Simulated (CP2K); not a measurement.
## NEXAFS of 2-cyanopyridine from linear-response TDDFT

Aim: the absorption lines of gas-phase 2-cyanopyridine (C K edge), atom by atom, and how they depend on functional, basis and the core-level correction.

Calculated with CP2K 2026.2; linear-response TDDFT with core-valence separation, all-electron GAPW.

### 1. The starting structure

Bond lengths: N1–C2 1.163 Å, C2–C3 1.437 Å, C3–C4 1.390 Å, C4–C5 1.392 Å, C5–C6 1.391 Å, C6–C7 1.386 Å, C3–N8 1.356 Å, C7–N8 1.351 Å, C4–H9 1.086 Å, C5–H10 1.087 Å, C6–H11 1.085 Å, C7–H12 1.087 Å. Angles: N1–C2–C3 177.7°, C2–C3–C4 120.5°, C2–C3–N8 116.0°, C4–C3–N8 123.4°, C3–C4–C5 118.3°, C3–C4–H9 121.1°, C5–C4–H9 120.5°, C4–C5–C6 119.3°, C4–C5–H10 120.4°, C6–C5–H10 120.3°, C5–C6–C7 118.4°, C5–C6–H11 121.0°, C7–C6–H11 120.6°, C6–C7–N8 123.7°.

### 2. Geometry

The start structure is a rough guess, built from the bonding pattern.

Input file run.inp:

```
&GLOBAL
  PROJECT mol
  RUN_TYPE GEO_OPT
  PRINT_LEVEL LOW
  PREFERRED_DIAG_LIBRARY SCALAPACK
&END GLOBAL
&MOTION
  &GEO_OPT
    OPTIMIZER BFGS
    MAX_ITER 60
    MAX_FORCE 6.0E-4
    MAX_DR 6.0E-3
    RMS_DR 3.0E-3
  &END GEO_OPT
&END MOTION
&FORCE_EVAL
  &DFT
    BASIS_SET_FILE_NAME BASIS_MOLOPT_UZH
    POTENTIAL_FILE_NAME POTENTIAL_UZH
    CHARGE 0
    &MGRID
      CUTOFF 320
      REL_CUTOFF 40
    &END MGRID
    &SCF
      EPS_SCF 1.0E-6
      MAX_SCF 60
    &END SCF
    &XC
      &XC_FUNCTIONAL PBE
      &END XC_FUNCTIONAL
    &END XC
  &END DFT
  &SUBSYS
    &CELL
      ABC 14 14 14
      PERIODIC XYZ
    &END CELL
    &TOPOLOGY
      &CENTER_COORDINATES
      &END CENTER_COORDINATES
    &END TOPOLOGY
    &COORD
      N     3.692500   -0.070700   -0.079600
      C     2.534100    0.026200   -0.065500
      C     1.098300    0.088600   -0.039700
      C     0.344200   -1.064200    0.147300
      C    -1.043500   -0.950300    0.164500
      C    -1.626400    0.301400   -0.004500
      C    -0.795900    1.395900   -0.184800
      N     0.552600    1.319200   -0.206500
      H     0.820000   -2.031300    0.277200
      H    -1.665300   -1.830100    0.308300
      H    -2.704600    0.422100    0.004100
      H    -1.206000    2.393300   -0.320800
    &END COORD
    &KIND N
      BASIS_SET TZV2P-MOLOPT-PBE-GTH-q5
      POTENTIAL GTH-PBE-q5
    &END KIND
    &KIND C
      BASIS_SET TZV2P-MOLOPT-PBE-GTH-q4
      POTENTIAL GTH-PBE-q4
    &END KIND
    &KIND H
      BASIS_SET TZV2P-MOLOPT-PBE-GTH-q1
      POTENTIAL GTH-PBE-q1
    &END KIND
  &END SUBSYS
&END FORCE_EVAL
```

Command:

```
OMP_NUM_THREADS=2 cp2k.psmp -i run.inp -o run.out
```

Numbers of over 12 decimals in the logs are rounded to 6 here.

The log of the run:

```text
 [... set-up and first SCF ...]
    19 DIIS/Diag.  0.65E-06    1.9     0.00000080       -56.3500137460 -2.86E-12
  *** SCF run converged in    19 steps ***
  Electronic density on regular grids:        -38.0000000000        0.0000000000
  Core density on regular grids:               37.9999999973       -0.0000000027
  Total charge density on r-space grids:       -0.0000000026
  Total charge density g-space grids:          -0.0000000026
  Overlap energy of the core charge distribution:               8.63885e-06
[...]
Total charge density on r-space grids:       -0.0000000026
  Total charge density g-space grids:          -0.0000000026
  Overlap energy of the core charge distribution:               7.81705e-06
  Self energy of the core charge distribution:               -135.310536
  Core Hamiltonian energy:                                     41.257053
  Hartree energy:                                              54.474750
  Exchange-correlation energy:                                -16.772057
  Total energy:                                               -56.350781
 ENERGY| Total FORCE_EVAL ( QS ) energy [hartree]            -56.350781
```

Elapsed: 6 min, on 2 threads of Arm Neoverse V1, shared host; peak memory 1.5 GiB.

The optimisation converged. Bond lengths (Å): N1–C2 1.166, C2–C3 1.443, C3–C4 1.405, C3–N8 1.352, C4–C5 1.394, C5–C6 1.395, C6–C7 1.400, C7–N8 1.340, C–H 1.089 to 1.093.

### 3. C K edge, PBEh(45%), aug-cc-pVDZ

One atom of each bonding pattern is excited: C2 (bonded to C and N), C3 (bonded to 2 C and N), C4 (bonded to 2 C and H), C5 (bonded to 2 C and H), C6 (bonded to 2 C and H) and C7 (bonded to C, N and H).

Input file run.inp:

```
&GLOBAL
  PROJECT mol
  RUN_TYPE ENERGY
  PRINT_LEVEL LOW
  PREFERRED_DIAG_LIBRARY SCALAPACK
&END GLOBAL
&FORCE_EVAL
  &DFT
    BASIS_SET_FILE_NAME EMSL_BASIS_SETS
    POTENTIAL_FILE_NAME POTENTIAL
    AUTO_BASIS RI_XAS MEDIUM
    CHARGE 0
    &MGRID
      CUTOFF 300
      REL_CUTOFF 50
      NGRIDS 5
    &END MGRID
    &QS
      METHOD GAPW
    &END QS
    &POISSON
      PERIODIC NONE
      PSOLVER WAVELET
    &END POISSON
    &SCF
      SCF_GUESS ATOMIC
      EPS_SCF 1.0E-07
      MAX_SCF 60
    &END SCF
    &XC
      &XC_FUNCTIONAL
        &HYB_GGA_XC_PBEH
          _BETA 0.45
        &END HYB_GGA_XC_PBEH
      &END XC_FUNCTIONAL
      &HF
        FRACTION 0.45
        &MEMORY
          MAX_MEMORY 4800
        &END MEMORY
      &END HF
    &END XC
    &XAS_TDP
      &DONOR_STATES
        DEFINE_EXCITED BY_INDEX
        ATOM_LIST 2 3 4 5 6 7
        STATE_TYPES 1s 1s 1s 1s 1s 1s
        N_SEARCH 8
        LOCALIZE
      &END DONOR_STATES
      TAMM_DANCOFF T
      N_EXCITED 30
      GRID C 150 200
      &KERNEL
        RI_REGION 3
        &XC_FUNCTIONAL
          &HYB_GGA_XC_PBEH
            _BETA 0.45
          &END HYB_GGA_XC_PBEH
        &END XC_FUNCTIONAL
        &EXACT_EXCHANGE
          FRACTION 0.45
        &END EXACT_EXCHANGE
      &END KERNEL
    &END XAS_TDP
    &LOCALIZE
    &END LOCALIZE
  &END DFT
  &SUBSYS
    &CELL
      ABC 15 15 15
      PERIODIC NONE
    &END CELL
    &TOPOLOGY
      &CENTER_COORDINATES
      &END CENTER_COORDINATES
    &END TOPOLOGY
    &COORD
      N     3.697064   -0.079809   -0.095811
      C     2.534612    0.011070   -0.066314
      C     1.093995    0.092114   -0.033547
      C     0.333042   -1.074892    0.148176
      C    -1.056424   -0.957174    0.160190
      C    -1.627169    0.304885   -0.006677
      C    -0.778143    1.405695   -0.174555
      N     0.559283    1.323411   -0.191012
      H     0.824555   -2.038559    0.273345
      H    -1.683218   -1.837948    0.296566
      H    -2.707962    0.441567   -0.007944
      H    -1.189635    2.409640   -0.302418
    &END COORD
    &KIND N
      BASIS_SET aug-cc-pVDZ
      POTENTIAL ALL
    &END KIND
    &KIND C
      BASIS_SET aug-cc-pVDZ
      POTENTIAL ALL
    &END KIND
    &KIND H
      BASIS_SET aug-cc-pVDZ
      POTENTIAL ALL
    &END KIND
  &END SUBSYS
&END FORCE_EVAL
```

The log of the run:

```text
[banner, memory and clock lines left out]
 [... set-up lines ...]
 [... banner ...]
 TOTAL NUMBERS AND MAXIMUM NUMBERS
  Total number of            - Atomic kinds:                                   3
                             - Atoms:                                         12
                             - Shell sets:                                    84
                             - Shells:                                        92
                             - Primitive Cartesian functions:                164
                             - Cartesian basis functions:                    236
                             - Spherical basis functions:                    220
  Maximum angular momentum of the orbital basis functions:                     2
 SCF PARAMETERS         Density guess:                                    ATOMIC
                        max_scf:                                              60
                        max_scf_history:                                       0
                        max_diis:                                              4
                        eps_scf:                                        1.00E-07
                        eps_scf_history:                                0.00E+00
                        eps_diis:                                       1.00E-01
                        eps_eigval:                                     1.00E-05
                        level_shift [a.u.]:                             0.000000
                        Mixing method:                           DIRECT_P_MIXING
                        No outer SCF
 Extrapolation method: initial_guess
 Number of electrons:                                                         54
 Number of occupied orbitals:                                                 27
 Number of molecular orbitals:                                                27
 Number of orbital functions:                                                220
 Number of independent orbital functions:                                    220
 SCF WAVEFUNCTION OPTIMIZATION
  Step     Update method      Time    Convergence         Total energy    Change
     1 P_Mix/Diag. 0.40E+00   26.0     4.55000355      -342.5249496809 -3.43E+02
     2 P_Mix/Diag. 0.40E+00    5.5     2.90248062      -341.3083673830  1.22E+00
     3 P_Mix/Diag. 0.40E+00    5.4     1.44291693      -340.7532206567  5.55E-01
     4 P_Mix/Diag. 0.40E+00    5.3     0.86582144      -340.4857236850  2.67E-01
     5 P_Mix/Diag. 0.40E+00    5.1     0.48807554      -340.3495780192  1.36E-01
     6 P_Mix/Diag. 0.40E+00    5.1     0.28487482      -340.2769352645  7.26E-02
     7 P_Mix/Diag. 0.40E+00    5.1     0.16438768      -340.2367194339  4.02E-02
     8 P_Mix/Diag. 0.40E+00    5.2     0.09475763      -340.2138515597  2.29E-02
     9 DIIS/Diag.  0.20E-02    5.2     0.05873197      -340.2006061380  1.32E-02
    10 DIIS/Diag.  0.24E-03    5.1     0.00082470      -340.1814721767  1.91E-02
    11 DIIS/Diag.  0.18E-03    5.2     0.00152922      -340.1814722419 -6.51E-08
    12 DIIS/Diag.  0.40E-03    5.2     0.00030659      -340.1814722740 -3.21E-08
    13 DIIS/Diag.  0.11E-03    5.2     0.00006789      -340.1814723402 -6.62E-08
    14 DIIS/Diag.  0.80E-05    5.2     0.00001463      -340.1814723442 -4.03E-09
    15 DIIS/Diag.  0.25E-05    5.1     0.00000406      -340.1814723443 -1.05E-10
    16 DIIS/Diag.  0.21E-05    5.2     0.00000368      -340.1814723443 -5.57E-12
    17 DIIS/Diag.  0.65E-06    5.2     0.00000056      -340.1814723443 -5.40E-12
    18 DIIS/Diag.  0.45E-06    5.2     0.00000077      -340.1814723443 -2.84E-13
    19 DIIS/Diag.  0.66E-06    5.4     0.00000089      -340.1814723443  5.68E-14
    20 DIIS/Diag.  0.67E-07    5.2     0.00000010      -340.1814723443 -4.55E-13
    21 DIIS/Diag.  0.28E-07    5.2     0.00000002      -340.1814723443  2.84E-13
  *** SCF run converged in    21 steps ***
  Electronic density on regular grids:        -39.1074096016       14.8925903984
  Core density on regular grids:               54.0000000000       -0.0000000000
  Hard and soft densities (Lebedev):         -282.9373485964     -268.0447577250
  Total Rho_soft + Rho1_hard - Rho1_soft      -54.0000004730
  Total charge density (r-space):              -0.0000004730
  Total Rho_soft + Rho0_soft (g-space):        -0.0000005441
  Overlap energy of the core charge distribution:               3.10656e-05
  Self energy of the core charge distribution:               -275.917529
  Core Hamiltonian energy:                                    -57.333473
  Hartree energy:                                             106.992198
  Exchange-correlation energy:                                -10.325572
  Hartree-Fock Exchange energy:                               -20.526912
  GAPW| Exc from hard and soft atomic rho1:                   -16.501319
  GAPW| local Eh = 1 center integrals:                        -66.568896
  Total energy:                                              -340.181472
  !===========================================================================!
  !                              XAS TDP                                      !
  !    Starting TDDFPT driven X-rays absorption spectroscopy calculations     !
  !===========================================================================!
[...]
# Diagonalize localized MOs wrt the KS matrix in the subspace of each excited
    atom for better donor state identification.
  # Assign the relevant subset of the    8  lowest energy MOs to excited atoms
                    Associated    Associated        Distance to   MO spread (Ang^2)
  Spin  MO index    atom index     atom kind    MO center (Ang)   -w_i ln(|z_ij|^2)
     1         3             3             C          6.303E-05           2.757E-02
     1         4             7             C          6.990E-05           2.757E-02
     1         5             5             C          8.889E-06           2.757E-02
     1         6             2             C          2.384E-05           2.759E-02
     1         7             4             C          1.915E-05           2.757E-02
     1         8             6             C          1.093E-05           2.757E-02
  # Integrating the xc kernel on the atomic grids ...
      Excited atom, natoms in RI_REGION:
                 2                    6
                 3                    9
                 4                    9
                 5                    9
                 6                    9
                 7                    8
  # Computing the RI 3-center Coulomb integrals ...
  # Computing the RI 3-center Exchange integrals for batch    1(/   3) of 2 atoms of kind: C
  # Start of calculations for donor state of type 1s for atom   5 of kind C
    The following localized MO(s) have been associated with the donor state(s)
    based on the overlap with the components of a minimal STO basis:
                                             Spin   MO index     overlap(sum)
                                                1          5          0.97849
    The next best overlap for spin 1 is 0.00000 for MO with index    1
    Mulliken population analysis retricted to the associated MO(s) yields:
                                                  Spin  MO index     charge
                                                     1         5      0.977
    Calculations done:
    First singlet XAS excitation energy (eV):                281.165463
  # Start of calculations for donor state of type 1s for atom   7 of kind C
    The following localized MO(s) have been associated with the donor state(s)
    based on the overlap with the components of a minimal STO basis:
                                             Spin   MO index     overlap(sum)
                                                1          4          0.98601
    The next best overlap for spin 1 is 0.00000 for MO with index    1
    Mulliken population analysis retricted to the associated MO(s) yields:
                                                  Spin  MO index     charge
                                                     1         4      0.985
    Calculations done:
    First singlet XAS excitation energy (eV):                281.702830
  # Computing the RI 3-center Exchange integrals for batch    2(/   3) of 2 atoms of kind: C
  # Start of calculations for donor state of type 1s for atom   4 of kind C
    The following localized MO(s) have been associated with the donor state(s)
    based on the overlap with the components of a minimal STO basis:
                                             Spin   MO index     overlap(sum)
                                                1          7          0.97639
    The next best overlap for spin 1 is 0.00000 for MO with index    1
    Mulliken population analysis retricted to the associated MO(s) yields:
                                                  Spin  MO index     charge
                                                     1         7      0.975
    Calculations done:
    First singlet XAS excitation energy (eV):                281.269245
  # Start of calculations for donor state of type 1s for atom   6 of kind C
    The following localized MO(s) have been associated with the donor state(s)
    based on the overlap with the components of a minimal STO basis:
                                             Spin   MO index     overlap(sum)
                                                1          8          0.98027
    The next best overlap for spin 1 is 0.00000 for MO with index    1
    Mulliken population analysis retricted to the associated MO(s) yields:
                                                  Spin  MO index     charge
                                                     1         8      0.979
    Calculations done:
    First singlet XAS excitation energy (eV):                281.110943
  # Computing the RI 3-center Exchange integrals for batch    3(/   3) of 2 atoms of kind: C
  # Start of calculations for donor state of type 1s for atom   2 of kind C
    The following localized MO(s) have been associated with the donor state(s)
    based on the overlap with the components of a minimal STO basis:
                                             Spin   MO index     overlap(sum)
                                                1          6          0.99577
    The next best overlap for spin 1 is 0.00000 for MO with index    1
    Mulliken population analysis retricted to the associated MO(s) yields:
                                                  Spin  MO index     charge
                                                     1         6      0.996
    Calculations done:
    First singlet XAS excitation energy (eV):                281.802727
  # Start of calculations for donor state of type 1s for atom   3 of kind C
    The following localized MO(s) have been associated with the donor state(s)
    based on the overlap with the components of a minimal STO basis:
                                             Spin   MO index     overlap(sum)
                                                1          3          0.98339
    The next best overlap for spin 1 is 0.00000 for MO with index    1
    Mulliken population analysis retricted to the associated MO(s) yields:
                                                  Spin  MO index     charge
                                                     1         3      0.982
    Calculations done:
    First singlet XAS excitation energy (eV):                282.244614
  !===========================================================================!
  !     End of TDDFPT driven X-rays absorption spectroscopy calculations      !
  !===========================================================================!
 ENERGY| Total FORCE_EVAL ( QS ) energy [hartree]           -340.181472
```

Run time: 2.7 min. Hardware: 2 threads; peak memory 3 GiB; 4.8 min of CPU time.

220 basis functions. The leading line of an atom is its first one with 35 % of the strongest within 2.5 eV of its lowest line over the strength cut. The first lines with a strength over 0.0015, states within 0.01 eV together:

```tsv
atom	energy (eV)	states	strength, one atom
C2 (bonded to C and N)	281.80	1	0.0310
	282.41	1	0.0568
	284.40	1	0.0016
	285.31	1	0.0300
	287.09	1	0.0018
	287.15	1	0.0016
	288.02	1	0.0028
C3 (bonded to 2 C and N)	282.25	1	0.0469
	286.41	1	0.0045
	286.85	1	0.0042
	287.54	1	0.0114
	287.58	1	0.0061
	288.08	1	0.0054
	288.40	1	0.0016
C4 (bonded to 2 C and H)	281.27	1	0.0522
	284.97	1	0.0126
	286.04	1	0.0031
	286.21	1	0.0025
	286.56	1	0.0044
	286.66	1	0.0041
	287.82	2	0.0052
C5 (bonded to 2 C and H)	281.17	1	0.0541
	284.91	1	0.0125
	286.35	1	0.0029
	286.68	1	0.0046
	286.77	1	0.0021
	287.05	1	0.0064
	287.60	1	0.0017
C6 (bonded to 2 C and H)	281.11	1	0.0494
	284.70	1	0.0125
	285.89	1	0.0019
	286.13	1	0.0024
	286.31	1	0.0096
	286.82	1	0.0023
	287.64	1	0.0054
C7 (bonded to C, N and H)	281.70	1	0.0563
	285.57	1	0.0118
	286.51	1	0.0036
	287.20	1	0.0047
	287.24	1	0.0019
	287.32	1	0.0038
	287.46	1	0.0053
```

On this uncorrected scale the thresholds (GW2X ionisation energy less its shift, from the run below) lie at C2 287.4, C3 288.6, C4 287.3, C5 287.4, C6 287.2 and C7 287.8 eV; lines above them are discretised continuum.

Broadened with Gaussians of full width 0.5 eV, alike atoms added (oscillator strength per eV; rows of zeros left out):

```tsv
E (eV)	sum	C2	C3	C4
280.50	0.002	0.000	0.000	0.000
280.75	0.042	0.000	0.000	0.005
281.00	0.200	0.000	0.000	0.044
281.25	0.278	0.002	0.000	0.097
281.50	0.190	0.021	0.000	0.054
281.75	0.177	0.057	0.006	0.008
282.00	0.140	0.055	0.045	0.000
282.25	0.179	0.087	0.088	0.000
282.50	0.141	0.097	0.043	0.000
282.75	0.037	0.030	0.005	0.001
283.00	0.006	0.002	0.000	0.001
283.25	0.003	0.000	0.000	0.000
283.50	0.001	0.000	0.000	0.000
284.00	0.001	0.000	0.000	0.000
284.25	0.005	0.002	0.000	0.000
284.50	0.024	0.003	0.001	0.002
284.75	0.057	0.003	0.001	0.014
285.00	0.074	0.020	0.000	0.023
285.25	0.079	0.054	0.000	0.010
285.50	0.062	0.039	0.000	0.001
285.75	0.031	0.008	0.000	0.003
286.00	0.030	0.001	0.001	0.009
286.25	0.054	0.000	0.007	0.013
286.50	0.065	0.001	0.010	0.017
286.75	0.058	0.002	0.010	0.013
287.00	0.056	0.007	0.007	0.004
287.25	0.067	0.009	0.014	0.003
287.50	0.080	0.005	0.033	0.005
287.75	0.070	0.003	0.026	0.010
288.00	0.054	0.006	0.015	0.010
288.25	0.053	0.006	0.011	0.011
288.50	0.057	0.003	0.008	0.018
288.75	0.058	0.003	0.007	0.022
289.00	0.076	0.008	0.017	0.017
289.25	0.090	0.011	0.029	0.013
289.50	0.083	0.007	0.028	0.014
289.75	0.091	0.002	0.022	0.026
290.00	0.080	0.001	0.020	0.021
290.25	0.063	0.002	0.018	0.007
290.50	0.077	0.002	0.016	0.004
```

[end of part 1 of 2]

[Banner, clock and machine lines of the logs are left out without a mark of their own.]

[Logs are printed without paths, hosts, clocks, repeated set-up lines and the standing remarks that a program may print on its own settings, such as how far it seeks lower states.]

[Hosts, paths, dates, database ids (printed as entryN), source tags and the programs' standing remarks are cut or masked in the printed files.]
